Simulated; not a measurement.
```cif
data_ni
_symmetry_space_group_name_H-M 'P 1'
_symmetry_Int_Tables_number 1
_cell_length_a 2.4890
_cell_length_b 2.4890
_cell_length_c 28.1614
_cell_angle_alpha 90.000
_cell_angle_beta 90.000
_cell_angle_gamma 60.000
_cell_volume 151.09
loop_
_atom_site_label
_atom_site_type_symbol
_atom_site_fract_x
_atom_site_fract_y
_atom_site_fract_z
_atom_site_occupancy
Ni1 Ni 0.33333 0.33333 0.31959 1
Ni2 Ni 0.66667 0.66667 0.39175 1
Ni3 Ni 0.00000 0.00000 0.46392 1
Ni4 Ni 0.33333 0.33333 0.53608 1
Ni5 Ni 0.66667 0.66667 0.60825 1
Ni6 Ni 0.00000 0.00000 0.68041 1
_calc_subject 'How Ni(111) screens a field'
_calc_method 'plane-wave DFT, PBE, built-in PAW (and 1 further level or step)'
_calc_program 'unnamed code'
_calc_settings_of_one_run 'cutoff 420 eV, 24×24×1 k-mesh, Fermi-Dirac occupations, smearing width 0.1 eV, collinear spin, metal Ni, face 111, 6 layers, starting moments 0.7 0.7 0.7 0.7 0.7 0.7 μB'
_calc_cost '10 runs, 13 min in all on 4 threads of Arm Neoverse V2, shared host (the runs of this entry)'
_calc_notes 'The run is spin-polarised, with a total moment of 3.93 μB a cell (absolute 4.51). The program’s warnings: xc potential rough in thin density. The atoms are held at bulk positions with the tabulated experimental lattice constant.'
_calc_work_function '5.07 eV'
_calc_image_plane_upper_face '1.61 Å'
_calc_induced_electrons_on_the_upper_face_over_eps_0e '-1.00'
_calc_equivalent_conductor_thickness_p_eps_0ae '13.4 Å'
_calc_inner_field_over_outer_field '-6.8e-4'
```

[Logs are printed without paths, hosts, clocks, repeated set-up lines and the standing remarks that a program may print on its own settings, such as how far it seeks lower states.]

[Hosts, paths, dates, database ids (printed as entryN), source tags and the programs' standing remarks are cut or masked in the printed files.]

[Maps of the electrostatic potential energy from the program leave out the sawtooth potential of an applied field or a dipole correction, so their vacuum need not be flat; planar profiles and work functions include it.]
